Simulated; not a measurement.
# Calculated records

(InP)2(CdSe)2 [001] superlattice, started as zinc blende: phonons and vibrational spectra. Symmetry: Pmm2, No. 25, orthorhombic system. Conventional cell: a = 4.200 Å, b = 4.263 Å, c = 11.992 Å, α = 90.00°, β = 90.00°, γ = 90.00°. Nearest to Cd lie 2 P at 2.50 Å and 2 Se at 2.69 Å. Cd has 4 Se at 2.58 to 2.68 Å nearest. Nearest to In lie 2 P at 2.51 Å and 2 Se at 2.67 Å. Nearest to In lie 4 P at 2.52 to 2.60 Å. Nearest to P lie 4 In at 2.51 to 2.60 Å. Nearest to P lie 2 Cd at 2.50 Å and 2 In at 2.52 Å. Farther neighbours and most contacts between anions are not listed. The calculation used DFT PBEsol, scalar-relativistic, plane waves, PAW, with cutoff 420 eV, 8×8×4 k-mesh, Gaussian occupations, smearing width 0.01 eV in one of its runs. The space group (within 0.01 Å) is Pmm2, the volume per atom is 26.8 Å³ and the gap on the k-mesh is 0.0650 eV. The highest optical mode at the zone centre (no LO-TO term) is 336 cm⁻¹. The lowest optical zone-centre mode is 33.3 cm⁻¹ and the imaginary modes at Γ (the only wavevector solved) are none. It took 1 run, 12 min in all on 4 threads of Arm Neoverse V1, shared host (the runs of this entry). The structure is stable against zone-centre distortions, since no mode there is imaginary; other wavevectors were not solved, so zone-boundary instabilities are untested. Without the field, the optical modes at Γ span 33 to 336 cm⁻¹. The structure was built from a prototype and need not be the compound's stable phase. The starting cell was built on a prototype and not taken from a measurement, so the phase need not exist. These are harmonic frequencies at zero temperature: anharmonic shifts, linewidths and thermal expansion are left out.

[Hosts, paths, dates, database ids (printed as entryN), source tags and the programs' standing remarks are cut or masked in the printed files.]
